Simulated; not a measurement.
Records of electronic-structure calculations.

## Structural relaxation of Ge(100) slab, H on the bottom face, dimerised (48 atoms)

The cell holds 48 atoms: 32 Ge and 16 H. Its edges and angles: a = 16.003 Å, b = 8.002 Å, c = 15.127 Å, α = 90.0°, β = 90.0°, γ = 90.0°. It derives from Ge (diamond-structure). diamond-structure Ge (a = 5.658 A), (100) slab of 4 atomic planes, 4 x 2 surface cells, H on the broken bonds of the bottom face, 10 A of vacuum; top atoms paired into dimers, p(2x2) buckling; displaced by a Gaussian of 0.02 A; then relaxed. Regions: slab, 32 atoms (32 Ge); hydrogen, 16 atoms (16 H). Vacuum lies along c.

- method: Kohn-Sham DFT, PBE, PAW (set soft_2), plane waves
- program: unnamed code
- settings of one run: cutoff 420 eV, 1×2×1 k-mesh, Fermi-Dirac occupations, smearing width 0.05 eV
- cost: 3 runs, 2.7 min in all on 8 threads of Arm Neoverse V2, shared host (the runs of this entry)
- notes: The program’s warnings: xc potential rough in thin density. The main run has no spin polarisation, so any moments at edges, vacancies or dangling bonds can’t form in it.
- energy change in the relaxation: -46.75 meV/atom
- r.m.s. displacement: 0.18 Å
- largest displacement: 0.445 Å
- free energy per atom: -2868.3242 eV/atom
- r.m.s. force component: 0.3608 eV/Å
- spacing of highest filled and lowest empty level: 0.2871 eV
- wall time of the 3 DFT runs: 2.7 min

Relaxation lowers the energy by 46.7 meV/atom and moves atoms by 0.18 Å r.m.s.; the r.m.s. force component goes from 0.63 to 0.36 eV/Å, held atoms included. By the final cutoffs no bond was broken or made. From the first step to the last the energy fell by 2.244 eV, and the largest move was 0.44 Å (Ge32, with 1 other atom within 2 % of it).

[Hosts, paths, dates, database ids (printed as entryN), source tags and the programs' standing remarks are cut or masked in the printed files.]
